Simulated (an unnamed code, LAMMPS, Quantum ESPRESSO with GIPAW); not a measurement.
# Ge5K10O15: predicting 73Ge and 39K parameters site by site

The model is a germanate glass of 30 atoms, Ge5K10O15, relaxed by DFT.

```
Ge K O
1.0
     8.18083   -0.47127   -0.30697
    -0.47127    7.82860    0.27045
    -0.30697    0.27045    9.08699
Ge K O
5 10 15
Cartesian
  6.7491 -0.4725 0.3432
  7.9182 4.0387 5.0478
  4.9426 2.7596 3.9641
  2.7167 3.8500 6.2495
  0.5690 6.5068 2.8394
  3.8330 0.9672 0.7513
  6.6727 3.7168 1.1922
  2.6151 0.2254 5.4689
  5.9294 1.9920 7.1283
  3.8952 5.9796 3.0764
  0.5160 6.3751 8.3396
  1.5956 2.7342 2.6900
  5.2173 6.0506 6.7850
  3.3186 4.4150 0.2678
  -0.9055 0.9441 3.8850
  4.7044 6.5333 0.5099
  4.2823 3.1484 2.3920
  7.0522 6.3217 1.9738
  3.1106 2.6184 7.4233
  6.6199 1.1589 0.9983
  0.1816 6.0934 4.6109
  7.2513 4.2417 6.6228
  1.5395 7.9460 3.0154
  7.2890 -0.2700 7.8947
  4.1330 3.9913 5.0578
  6.7690 3.2111 3.8937
  1.2008 3.3973 5.2544
  4.9343 1.1342 4.6055
  1.2609 5.2058 1.8904
  2.5566 5.4898 6.8298
```

Atoms are numbered through the whole cell, in this order.

```
atom  surroundings    further  mean bond (Å)  bridge angle (°)
 Ge1         Ge[4]  next 1 Ge          1.793               134
 Ge2         Ge[4]  next 3 Ge          1.799               127
 Ge3         Ge[4]  next 2 Ge          1.804               133
 Ge4         Ge[4]  next 2 Ge          1.805               125
 Ge5         Ge[4]  next 2 Ge          1.792               132
  K6          K[5]          -          2.779                 -
  K7          K[5]          -          2.754                 -
  K8          K[5]          -          2.874                 -
  K9          K[6]          -          2.930                 -
 K10          K[6]          -          2.987                 -
 K11          K[4]          -          2.658                 -
 K12          K[4]          -          2.671                 -
 K13          K[5]          -          2.793                 -
 K14          K[5]          -          2.691                 -
 K15          K[6]          -          2.883                 -
```

Estimate the calculated NMR parameters of the sites listed (PBE; shieldings by GIPAW, field gradients by a separate PAW run).

σ_iso holds no macroscopic shape term. C_Q is for 73Ge and 39K.

```
atom  σ_iso (ppm)  span (ppm)  C_Q (MHz)   η_Q
 Ge1         1253         287      -49.8  0.22
 Ge2         1317         352       40.9  0.20
 Ge3         1297         445       56.0  0.53
 Ge4         1287         438       51.6  0.49
 Ge5         1276         364      -42.9  0.98
  K6       1157.2        67.0      -1.22  0.75
  K7       1164.8        58.5      -5.67  0.73
  K8       1191.8        37.4      -3.24  0.92
  K9       1141.3        74.3       3.10  0.84
 K10       1177.7        69.9       3.02  0.97
 K11       1143.3       104.9      -5.69  0.95
 K12       1161.2        67.6      -5.68  0.19
 K13       1154.4        68.4       7.43  0.63
 K14       1136.5        39.5       4.26  0.67
 K15       1158.4        87.6      -4.99  0.63
```

The 39K classes overlap, and bond length explains only part of their spread (correlation with the shift (read from the shieldings) -0.45 over 10 atoms). Over the 5 sites of class K[5], σ_iso rises with the mean bond length, by 2.8 ppm for each 0.01 Å (correlation +0.92; few points, so a rough guide). The shares of structural units belong to this one small cell, cooled at 10 K/ps, and are not those of a real glass; strain and the lack of motion tend to raise C_Q of tetrahedral and modifier sites. The response used a single k-point, (¼, ¼, ¼). In tests on three oxide cells of about 25 atoms that left errors of 1 to 3.5 ppm on Si and Al, under 1 ppm on B, Li and H and 5 to 12 ppm on O (r.m.s., against a shifted 2×2×2 mesh); other nuclei were not tested. Spans missed by up to 10 ppm on Si and Al and by tens of ppm on O, so none are given for anions.

Wall times in the study that this comes from, which may hold more runs than are used here (PBE, K2GeO3, 30 atoms), on shared hosts:

| program | run | k-mesh | cutoff | hardware | wall time |
| --- | --- | --- | --- | --- | --- |
| unnamed code | SCF and fields at the nuclei | 2×2×2 | 420 eV | 4 threads of Arm Neoverse V1 | 26 s |

Each time is that of one step. Some steps read the files of earlier runs, which need not all be listed here.

[Logs are printed without paths, hosts, clocks, repeated set-up lines and the standing remarks that a program may print on its own settings, such as how far it seeks lower states.]

[Hosts, paths, dates, database ids (printed as entryN), source tags and the programs' standing remarks are cut or masked in the printed files.]

[Where a shifted k mesh is named, it is that of the shielding runs; field gradients and relaxations by the unnamed code can have run on the unshifted mesh.]

[This study's Quantum ESPRESSO runs used a patched development version (8.0dev).]
